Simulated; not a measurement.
Records of electronic-structure calculations.

### Converging the field response of a SrTiO3 (001), SrO faces film

The cell holds 12 atoms: 3 Sr, 7 O and 2 Ti. Its edges and angles: a = 3.905 Å, b = 3.905 Å, c = 25.810 Å, α = 90.0°, β = 90.0°, γ = 90.0°. It derives from SrTiO3 (perovskite SrTiO3). Vacuum lies along c.

```xyz
12
Lattice="3.9050 0.0000 0.0000 0.0000 3.9050 0.0000 0.0000 0.0000 25.8100" Properties=species:S:1:pos:R:3
Sr    0.0000    0.0000    9.0000
O     1.9525    1.9525    9.0000
Ti    1.9525    1.9525   10.9525
O     0.0000    1.9525   10.9525
O     1.9525    0.0000   10.9525
Sr    0.0000    0.0000   12.9050
O     1.9525    1.9525   12.9050
Ti    1.9525    1.9525   14.8575
O     0.0000    1.9525   14.8575
O     1.9525    0.0000   14.8575
Sr    0.0000    0.0000   16.8100
O     1.9525    1.9525   16.8100
```

```yaml
method: plane-wave DFT, PBE, built-in PAW (and 4 further levels or steps)
program: unnamed code
settings_of_one_run: compound SrTiO3, prototype perovskite, face (001), SrO faces, units 2, setting first choice
cost: 21 runs, 7.3 min in all on 4 threads of Arm Neoverse V2, shared host (the runs of this entry)
notes: The program’s warnings: metallic iterate and xc potential rough in thin density. The film is symmetric and its atoms are held, so the dipole is the electronic response to the field alone. Times of a few seconds on a shared host rank the settings only roughly.
equivalent_conductor_thickness_first_choice: 9.330 Å
equivalent_conductor_thickness_cutoff_600_ev: 9.331 Å
equivalent_conductor_thickness_mesh_1x1: 11.75 Å
equivalent_conductor_thickness_mesh_2x2: 9.638 Å
equivalent_conductor_thickness_vacuum_26_a: 9.332 Å
equivalent_conductor_thickness_scf_threshold_1e_04_ev: 9.448 Å
equivalent_conductor_thickness_lda_dft_paw_420_ev: 9.273 Å
equivalent_conductor_thickness_r2scan_dft_paw_500_ev: 9.061 Å
```

The first choice gives 9.33 Å. Numerical settings off by more than 1 % against it: mesh 1x1 (+25.9 %), mesh 2x2 (+3.3 %) and SCF threshold 1e-04 eV (+1.3 %).

[Logs are printed without paths, hosts, clocks, repeated set-up lines and the standing remarks that a program may print on its own settings, such as how far it seeks lower states.]

[Hosts, paths, dates, database ids (printed as entryN), source tags and the programs' standing remarks are cut or masked in the printed files.]

[Maps of the electrostatic potential energy from the program leave out the sawtooth potential of an applied field or a dipole correction, so their vacuum need not be flat; planar profiles and work functions include it.]
